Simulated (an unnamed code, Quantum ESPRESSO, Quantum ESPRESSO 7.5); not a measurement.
# BeTe(110), 5 layers: simulated STM images

Wanted: constant-height and constant-current maps of BeTe(110), 5 layers.

Program: Quantum ESPRESSO 7.5. Level of theory: plane-wave DFT, PBEsol, GBRV ultrasoft pseudopotentials (geometry and cross-check by the unnamed code with PAW datasets; geometry under PBE). Results are calculated unless marked as measured.

### Step 1. Starting point

The cell holds 10 atoms: 5 Be and 5 Te. Cell: a = 5.660 Å, b = 4.002 Å, c = 24.004 Å, α = 90.0°, β = 90.0°, γ = 90.0°. It derives from BeTe. Vacuum lies along c.

### Step 2. Relaxation with the unnamed code

The geometry comes first, from a plane-wave PAW code, so that the later runs on this slab share one structure.

File input.yaml:

```yaml
crystal:
  lattice:
    - [5.66, 0.0, 0.0]
    - [0.0, 4.0022243815, 0.0]
    - [0.0, 0.0, 24.004448763]
  atoms:
    - { symbol: Be, position: [0.0, 0.0, 0.3332715564] }
    - { symbol: Te, position: [0.25, 0.5, 0.3332715564] }
    - { symbol: Be, position: [0.5, 0.5, 0.4166357782] }
    - { symbol: Te, position: [0.75, 0.0, 0.4166357782] }
    - { symbol: Be, position: [0.0, 0.0, 0.5] }
    - { symbol: Te, position: [0.25, 0.5, 0.5] }
    - { symbol: Be, position: [0.5, 0.5, 0.5833642218] }
    - { symbol: Te, position: [0.75, 0.0, 0.5833642218] }
    - { symbol: Be, position: [0.0, 0.0, 0.6667284436] }
    - { symbol: Te, position: [0.25, 0.5, 0.6667284436] }
kpoints:
  mp_grid: { grid: [4, 6, 1] }
hamiltonian:
  xc: pbe
scf:
  occupations: { method: fermi_dirac, width: 0.05 }
  convergence: { dr2_threshold: 1.0e-08 }
relax:
  f_tol: 0.02
  constraints: [{ sites: [4, 5] }]
output:
  write_potential: true
  write_density: true
  volumetric_format: npy
```

Run with:

```sh
$ dft run input.yaml --threads 4 --pin off --max-ram 8192MiB --backend cpu --events-out ev --progress --plain --runs-dir out
```

Numbers of over 12 decimals in the logs are rounded to 6 here.

What it wrote:

```text
Engine: dft, aarch64-unknown-linux-gnu
Pseudopotentials: kind: paw
Pseudopotential: Be, paw, valence charge 2, recommended cutoff 420 eV (normal), Be.paw
Pseudopotential: Te, paw, valence charge 16, recommended cutoff 420 eV (normal), Te.paw
Functional definition: PBE
  parameter kappa = 0.804
  parameter beta = 0.066725
  exchange = pbe_x(kappa = kappa, mu = beta*pi^2/3)
  correlation = pbe_c(beta = beta)
Crystal: 10 atoms, lattice volume = 543.763 Å³
Basis set: ecut = 420 eV, 10703 PW (Γ), exchange–correlation on 80×54×324 points (8 copies of the dense FFT grid, shifted against one another)
Bands: 55, of which v1, the nominal top of the filled ones, is band 45 counted from 1 (44 counted from 0)
Symmetry: 4 space group operations
Space group: Pmm2 (ITA 25), of the structure as read, at distance tolerance 8.2e-5 Å
k-points: 12 of 24 (time reversal used)
Non-local potential: Be, projectors of the file, l = 0: 2, l = 1: 2, l = 2: 1
Non-local potential: Te, projectors of the file, l = 0: 2, l = 1: 2, l = 2: 2, l = 3: 2
PAW form: soft (Blöchl's): semilocal exchange-correlation on the pseudo side does not see the compensation charge
PAW one-centre angular grid: Be, 110 points (default); XC on 64 Gauss nodes
PAW one-centre angular grid: Te, 590 points (default); XC on 64 Gauss nodes
Initial density: superposition of atomic densities (neutral atoms: chi_scale 0, normalization atom), corrected by the library's trained network
Initial wavefunctions: pseudopotential atomic-orbital guess
Functional: x = pbe(κ = 0.804, μ = 0.219515), c = pbe(β = 0.066725)
SCF iter   1: F=—  HF=-35364.992804 eV  |F-HF|=—  |Δ(HF+E_count)|=         —  Δρ=1.16e-3  dr2=3.05e-2  ethr=1.77e-3  ⟨swp⟩=13.9  Hψ=3679  notcnv=0  defer=6
preconditioner: auto → Resta (q_TF=auto, 2.022 Å⁻¹)  ε∞=2.5  [insulator: Δε(μ)=1.666 eV  Ē_g=8.279 eV  σ=0.050 eV  W_gap=1.00  n_scr=78 (ndim 8)  ℏωp=10.1 eV  f_vac=0.529  D(μ)=0.00/eV (n_scr^D=0)  ε∞_Penn≈2.5  vacuum switching on, ρ_ref=5.0e-3 e/Å³]
SCF iter   2: F=—  HF=-35364.990230 eV  |F-HF|=—  |Δ(HF+E_count)|=   2.57e-3  Δρ=4.86e-4  dr2=2.70e-3  ethr=3.38e-5  ⟨swp⟩=3.0  Hψ=1148  notcnv=0  defer=39
SCF iter   3: F=—  HF=-35364.990980 eV  |F-HF|=—  |Δ(HF+E_count)|=   7.50e-4  Δρ=2.62e-4  dr2=7.02e-4  ethr=3.00e-6  ⟨swp⟩=2.0  Hψ=763  notcnv=0  defer=39
SCF iter   4: F=—  HF=-35364.991502 eV  |F-HF|=—  |Δ(HF+E_count)|=   5.22e-4  Δρ=7.87e-5  dr2=7.25e-5  ethr=7.80e-7  ⟨swp⟩=2.0  Hψ=820  notcnv=0  defer=39
SCF iter   5: F=—  HF=-35364.991519 eV  |F-HF|=—  |Δ(HF+E_count)|=   1.74e-5  Δρ=2.46e-5  dr2=3.92e-6  ethr=8.05e-8  ⟨swp⟩=2.0  Hψ=834  notcnv=0  defer=39
SCF iter   6: F=—  HF=-35364.991595 eV  |F-HF|=—  |Δ(HF+E_count)|=   7.55e-5  Δρ=5.03e-6  dr2=2.06e-7  ethr=4.36e-9  ⟨swp⟩=2.0  Hψ=868  notcnv=0  defer=39
SCF iter   7: F=—  HF=-35364.991595 eV  |F-HF|=—  |Δ(HF+E_count)|=   2.25e-7  Δρ=1.76e-6  dr2=3.89e-8  ethr=2.29e-10  ⟨swp⟩=2.3  Hψ=1165  notcnv=0  defer=39
SCF iter   8: F=-35364.991595 eV  HF=-35364.991595 eV  |F-HF|=3.57e-9  |Δ(HF+E_count)|=   2.29e-8  Δρ=4.95e-7  dr2=2.19e-9  ethr=1.11e-11  ⟨swp⟩=9.0  Hψ=3662  notcnv=0
SCF 1 converged in 8 iterations: F = -35364.991595 eV  dr2 = 2.19e-9
  greatest PAW one-centre occupation: 0.998 electrons in one spin orbital (limit 2), on the Te atom at site 5 (counted from 0), in its partial waves of l = 2
relax step   1: F+E_penalty+E_count = -35364.99159504 eV  Δ(F+E_penalty+E_count) = +0.000e0 eV  max|allowed force component| = 1.293e0 eV/Å  Δτ_max = 0.0000 Å  (8 SCF iters, accepted)
Initial density: handed on by an earlier stage of this run
Initial wavefunctions: those handed on with the density
iter 1 solved again at ethr=9.90e-5 eV; its pass at ethr=3.10e-3 eV (dr2=8.91e-2 eV) is discarded
SCF iter   1: F=—  HF=-35365.659536 eV  |F-HF|=—  |Δ(HF+E_count)|=         —  Δρ=3.35e-3  dr2=8.81e-2  ethr=9.90e-5  ⟨swp⟩=2.1  Hψ=2791  notcnv=0  defer=33
preconditioner: auto → Resta (q_TF=auto, 2.022 Å⁻¹)  ε∞=2.4  [insulator: Δε(μ)=1.957 eV  Ē_g=8.399 eV  σ=0.050 eV  W_gap=1.00  n_scr=78 (ndim 8)  ℏωp=10.1 eV  f_vac=0.536  D(μ)=0.00/eV (n_scr^D=0)  ε∞_Penn≈2.4  vacuum switching on, ρ_ref=5.1e-3 e/Å³]
SCF iter   2: F=—  HF=-35365.695671 eV  |F-HF|=—  |Δ(HF+E_count)|=   3.61e-2  Δρ=1.86e-3  dr2=1.84e-2  ethr=9.78e-5  ⟨swp⟩=3.1  Hψ=963  notcnv=0  defer=33
SCF iter   3: F=—  HF=-35365.709213 eV  |F-HF|=—  |Δ(HF+E_count)|=   1.35e-2  Δρ=7.62e-4  dr2=6.45e-3  ethr=2.04e-5  ⟨swp⟩=2.0  Hψ=896  notcnv=0  defer=33
SCF iter   4: F=—  HF=-35365.713260 eV  |F-HF|=—  |Δ(HF+E_count)|=   4.05e-3  Δρ=1.56e-4  dr2=3.68e-4  ethr=7.17e-6  ⟨swp⟩=2.0  Hψ=871  notcnv=0  defer=33
SCF iter   5: F=—  HF=-35365.713345 eV  |F-HF|=—  |Δ(HF+E_count)|=   8.54e-5  Δρ=5.88e-5  dr2=2.62e-5  ethr=4.09e-7  ⟨swp⟩=2.0  Hψ=938  notcnv=0  defer=33
SCF iter   6: F=—  HF=-35365.713446 eV  |F-HF|=—  |Δ(HF+E_count)|=   1.01e-4  Δρ=1.51e-5  dr2=1.80e-6  ethr=2.91e-8  ⟨swp⟩=3.0  Hψ=1166  notcnv=0  defer=33
SCF iter   7: F=—  HF=-35365.713526 eV  |F-HF|=—  |Δ(HF+E_count)|=   7.94e-5  Δρ=3.88e-6  dr2=1.16e-7  ethr=2.00e-9  ⟨swp⟩=2.0  Hψ=1200  notcnv=0  defer=34
SCF iter   8: F=-35365.713526 eV  HF=-35365.713526 eV  |F-HF|=4.22e-9  |Δ(HF+E_count)|=   8.48e-8  Δρ=1.02e-6  dr2=8.32e-9  ethr=1.11e-11  ⟨swp⟩=7.0  Hψ=4353  notcnv=0
SCF 2 converged in 8 iterations: F = -35365.713526 eV  dr2 = 8.32e-9
relax step   2: F+E_penalty+E_count = -35365.71352569 eV  Δ(F+E_penalty+E_count) = -7.219e-1 eV  max|allowed force component| = 7.175e-1 eV/Å  Δτ_max = 0.1996 Å  (8 SCF iters, accepted)
SCF iter   1: F=—  HF=-35365.938993 eV  |F-HF|=—  |Δ(HF+E_count)|=         —  Δρ=3.32e-3  dr2=5.61e-2  ethr=7.01e-4  ⟨swp⟩=6.9  Hψ=1955  notcnv=0  defer=29
preconditioner: auto → Resta (q_TF=auto, 2.022 Å⁻¹)  ε∞=2.4  [insulator: Δε(μ)=1.860 eV  Ē_g=8.458 eV  σ=0.050 eV  W_gap=1.00  n_scr=78 (ndim 8)  ℏωp=10.1 eV  f_vac=0.539  D(μ)=0.00/eV (n_scr^D=0)  ε∞_Penn≈2.4  vacuum switching on, ρ_ref=5.2e-3 e/Å³]
SCF iter   2: F=—  HF=-35365.963068 eV  |F-HF|=—  |Δ(HF+E_count)|=   2.41e-2  Δρ=1.78e-3  dr2=1.60e-2  ethr=6.24e-5  ⟨swp⟩=2.9  Hψ=1030  notcnv=0  defer=37
SCF iter   3: F=—  HF=-35365.975877 eV  |F-HF|=—  |Δ(HF+E_count)|=   1.28e-2  Δρ=6.25e-4  dr2=5.10e-3  ethr=1.77e-5  ⟨swp⟩=2.3  Hψ=894  notcnv=0  defer=37
SCF iter   4: F=—  HF=-35365.977451 eV  |F-HF|=—  |Δ(HF+E_count)|=   1.57e-3  Δρ=1.32e-4  dr2=2.55e-4  ethr=5.67e-6  ⟨swp⟩=2.0  Hψ=855  notcnv=0  defer=37
SCF iter   5: F=—  HF=-35365.977594 eV  |F-HF|=—  |Δ(HF+E_count)|=   1.43e-4  Δρ=4.57e-5  dr2=1.98e-5  ethr=2.84e-7  ⟨swp⟩=2.0  Hψ=845  notcnv=0  defer=37
SCF iter   6: F=—  HF=-35365.977777 eV  |F-HF|=—  |Δ(HF+E_count)|=   1.83e-4  Δρ=8.84e-6  dr2=5.39e-7  ethr=2.20e-8  ⟨swp⟩=3.0  Hψ=1206  notcnv=0  defer=37
SCF iter   7: F=—  HF=-35365.977856 eV  |F-HF|=—  |Δ(HF+E_count)|=   7.93e-5  Δρ=2.54e-6  dr2=4.21e-8  ethr=5.99e-10  ⟨swp⟩=2.0  Hψ=1073  notcnv=0  defer=39
SCF iter   8: F=-35365.977857 eV  HF=-35365.977857 eV  |F-HF|=3.49e-9  |Δ(HF+E_count)|=   2.54e-8  Δρ=6.15e-7  dr2=3.03e-9  ethr=1.11e-11  ⟨swp⟩=8.9  Hψ=3830  notcnv=0
SCF 3 converged in 8 iterations: F = -35365.977857 eV  dr2 = 3.03e-9
relax step   3: F+E_penalty+E_count = -35365.97785651 eV  Δ(F+E_penalty+E_count) = -2.643e-1 eV  max|allowed force component| = 3.433e-1 eV/Å  Δτ_max = 0.1947 Å  (8 SCF iters, accepted)
[...]
relax step   4: F+E_penalty+E_count = -35366.06294313 eV  Δ(F+E_penalty+E_count) = -8.509e-2 eV  max|allowed force component| = 6.283e-2 eV/Å  Δτ_max = 0.1926 Å  (8 SCF iters, accepted)
SCF iter   1: F=—  HF=-35366.063994 eV  |F-HF|=—  |Δ(HF+E_count)|=         —  Δρ=6.79e-4  dr2=2.47e-3  ethr=2.75e-5  ⟨swp⟩=3.9  Hψ=1420  notcnv=0  defer=39
preconditioner: auto → Resta (q_TF=auto, 2.022 Å⁻¹)  ε∞=2.4  [insulator: Δε(μ)=1.630 eV  Ē_g=8.489 eV  σ=0.050 eV  W_gap=1.00  n_scr=78 (ndim 8)  ℏωp=10.1 eV  f_vac=0.540  D(μ)=0.00/eV (n_scr^D=0)  ε∞_Penn≈2.4  vacuum switching on, ρ_ref=5.2e-3 e/Å³]
SCF iter   2: F=—  HF=-35366.064458 eV  |F-HF|=—  |Δ(HF+E_count)|=   4.64e-4  Δρ=3.57e-4  dr2=5.93e-4  ethr=2.75e-6  ⟨swp⟩=2.0  Hψ=903  notcnv=0  defer=39
SCF iter   3: F=—  HF=-35366.064791 eV  |F-HF|=—  |Δ(HF+E_count)|=   3.33e-4  Δρ=1.43e-4  dr2=1.47e-4  ethr=6.59e-7  ⟨swp⟩=2.0  Hψ=794  notcnv=0  defer=39
SCF iter   4: F=—  HF=-35366.064860 eV  |F-HF|=—  |Δ(HF+E_count)|=   6.83e-5  Δρ=2.31e-5  dr2=7.88e-6  ethr=1.63e-7  ⟨swp⟩=2.0  Hψ=832  notcnv=0  defer=39
SCF iter   5: F=—  HF=-35366.065065 eV  |F-HF|=—  |Δ(HF+E_count)|=   2.05e-4  Δρ=8.25e-6  dr2=8.55e-7  ethr=8.76e-9  ⟨swp⟩=2.0  Hψ=845  notcnv=0  defer=39
SCF iter   6: F=—  HF=-35366.065065 eV  |F-HF|=—  |Δ(HF+E_count)|=   3.17e-7  Δρ=1.92e-6  dr2=2.92e-8  ethr=9.50e-10  ⟨swp⟩=2.8  Hψ=1048  notcnv=0  defer=39
SCF iter   7: F=-35366.065065 eV  HF=-35366.065065 eV  |F-HF|=1.56e-9  |Δ(HF+E_count)|=   2.52e-8  Δρ=6.67e-7  dr2=3.54e-9  ethr=1.11e-11  ⟨swp⟩=8.8  Hψ=3700  notcnv=0
SCF 5 converged in 7 iterations: F = -35366.065065 eV  dr2 = 3.54e-9
  greatest PAW one-centre occupation: 0.998 electrons in one spin orbital (limit 2), on the Te atom at site 9 (counted from 0), in its partial waves of l = 2
relax step   5: F+E_penalty+E_count = -35366.06506523 eV  Δ(F+E_penalty+E_count) = -2.122e-3 eV  max|allowed force component| = 1.138e-2 eV/Å  Δτ_max = 0.0354 Å  (7 SCF iters, accepted)
NSCF: frozen V_eff on 12 k-points
the band table was solved once a step of the walk had ended and its energy, with any forces and stress, was formed, with the checks that follow a solve (3560 applications of the Hamiltonian). They found nothing against the state; the energy, forces and stress were not computed again (output.eigenvalues in the input reference)
WARN: The output density's exchange-correlation potential varies sharply where the density is thin. Do not read a vacuum level from v_tot or v_xc, or from such a field of the output density. On a cell that repeats whose density bears no net charge and no dipole along the vacuum's axis use v_es (v_loc + v_h of the components); under efield.dipole_correction with no amplitude use v_es + v_field, which holds any externa [...]
SCF converged after 7 iterations
Free energy (F): -35366.065065 eV
Harris-Foulkes:  -35366.065065 eV  (|F-HF|=1.56e-9)
Internal energy: -35366.065065 eV  (E = F + TS)
E sigma→0 (E₀):  -35366.065065 eV
Entropy (-TS):   -0.000000 eV (-0.000 meV/atom)
Fermi energy:    0.660239 eV
--- Per-component energies (eV) ---
  E_band       = -1989.242635
  E_kinetic    = 993.177829
  E_local      = -50986.578676  (includes V_loc(G=0)·N_el)
  E_nonlocal   = -1525.356395
  E_hartree    = 26029.755312
  E_xc         = -713.896965
  E_vxc        = -616.538559  (∫ρ·V_xc dr)
  E_paw        = -23613.214607  (= ΣΔE_a)
  E_vpaw       = -1913.456410  (= ΣTr[D̂ρ^β])
  E_aug_tail   = -0.000941  (compensation charges beyond the density's cutoff)
  E_ewald      = 14450.049378
  E_smearing   = -0.000000  (= −TS)
  E_closure    = -0.000000  (closes the sum)
  Σ components = -35366.065065   (vs F -35366.065065, Δ=0.00e0)
--- Forces (eV/Å), atoms counted from 1 ---
  atom   1  Be     0.01137959     0.00000000    -0.00196463
  atom   2  Te    -0.01032928     0.00000000    -0.00752393
  atom   3  Be    -0.00013251    -0.00000000     0.00468118
  atom   4  Te    -0.00065181     0.00000000    -0.00441016
  atom   5  Be    -0.06758984     0.00000000     0.00000000
  atom   6  Te     0.06708285     0.00000000     0.00000000
  atom   7  Be    -0.00013251    -0.00000000    -0.00468118
  atom   8  Te    -0.00065181     0.00000000     0.00441016
  atom   9  Be     0.01137959     0.00000000     0.00196463
  atom  10  Te    -0.01032928     0.00000000     0.00752393
  max |Σ_I F_I| component: 2.50e-5 eV/Å
--- Band table (eV; the first three rows and the last of 12) ---
  k-point 0: bands = [... 41 lower, -0.7315, -0.5305, -0.4957, -0.1552, 2.1776, 2.8717, 2.9101, 3.4837, ... 6 higher]
  k-point 1: bands = [... 41 lower, -1.3185, -1.2999, -0.8209, -0.7145, 2.4825, 3.1591, 3.5173, 3.5265, ... 6 higher]
  k-point 2: bands = [... 41 lower, -1.7994, -1.5929, -1.4246, -0.8615, 2.0488, 2.1382, 3.1298, 3.2134, ... 6 higher]
  k-point 11: bands = [... 41 lower, -1.7773, -1.5686, -0.9620, -0.8908, 2.3064, 2.9235, 3.7132, 3.7839, ... 6 higher]
--- Relaxed structure (5 steps of the walk, 5 accepted, 0 SCFs on fresh bases) ---
  F+E_penalty+E_count = -35366.06506523 eV   max|allowed force component| = 1.138e-2 eV/Å
  atoms:
    - { symbol: Be, position: [0.068220, 0, 0.353532] }
    - { symbol: Te, position: [0.266329, 0.5, 0.327040] }
    - { symbol: Be, position: [0.494833, 0.5, 0.414328] }
    - { symbol: Te, position: [0.745729, 0, 0.416876] }
    - { symbol: Be, position: [0.0, 0.0, 0.5] }
    - { symbol: Te, position: [0.25, 0.5, 0.5] }
    - { symbol: Be, position: [0.494833, 0.5, 0.585672] }
    - { symbol: Te, position: [0.745729, 0, 0.583124] }
    - { symbol: Be, position: [0.068220, 0, 0.646468] }
    - { symbol: Te, position: [0.266329, 0.5, 0.672960] }
```

It took 32 s on 4 threads of Arm Neoverse V2, shared host; peak memory 1 GiB; 2.1 min of CPU time.

Relaxation path:

```tsv
step	energy less that of the first step (eV)	largest force component (eV/Å)
1	0.0000	1.2933
2	-0.7219	0.7175
3	-0.9863	0.3433
4	-1.0713	0.0628
5	-1.0735	0.0114
```

The atoms that moved most (Å):

```tsv
atom	dx	dy	dz	length
Be1	0.386	0.000	0.486	0.621
Be9	0.386	0.000	-0.486	0.621
Te10	0.092	0.000	0.150	0.176
Te2	0.092	0.000	-0.150	0.176
Be3	-0.029	0.000	-0.055	0.063
Be7	-0.029	0.000	0.055	0.063
Te8	-0.024	0.000	-0.006	0.025
Te4	-0.024	0.000	0.006	0.025
```

The relaxed structure:

```cif
data_structure
_symmetry_space_group_name_H-M 'P 1'
_symmetry_Int_Tables_number 1
_cell_length_a 5.6600
_cell_length_b 4.0022
_cell_length_c 24.0044
_cell_angle_alpha 90.000
_cell_angle_beta 90.000
_cell_angle_gamma 90.000
_cell_volume 543.76
loop_
_atom_site_label
_atom_site_type_symbol
_atom_site_fract_x
_atom_site_fract_y
_atom_site_fract_z
_atom_site_occupancy
Be1 Be 0.06822 0.00000 0.35353 1
Te2 Te 0.26633 0.50000 0.32704 1
Be3 Be 0.49483 0.50000 0.41433 1
Te4 Te 0.74573 0.00000 0.41688 1
Be5 Be 0.00000 0.00000 0.50000 1
Te6 Te 0.25000 0.50000 0.50000 1
Be7 Be 0.49483 0.50000 0.58567 1
Te8 Te 0.74573 0.00000 0.58312 1
Be9 Be 0.06822 0.00000 0.64647 1
Te10 Te 0.26633 0.50000 0.67296 1
```

The relaxation lowers the energy by 107 meV an atom. Held were the atoms numbered 5 and 6; the forces quoted are those on the free ones.

Numbers from this step:

| Item | Value |
| --- | --- |
| free energy | -35366.0651 eV |
| Fermi energy | 0.6602 eV |
| gap by band count | 1.631 eV |
| symmetry operations | 4 |

(Continued in part 2 of 5.)

[Logs are printed without paths, hosts, clocks, repeated set-up lines and the standing remarks that a program may print on its own settings, such as how far it seeks lower states.]

[Hosts, paths, dates, database ids (printed as entryN), source tags and the programs' standing remarks are cut or masked in the printed files.]

[Maps of the electrostatic potential energy from the unnamed code leave out the sawtooth potential of an applied field or a dipole correction, so their vacuum need not be flat; planar profiles and work functions include it.]
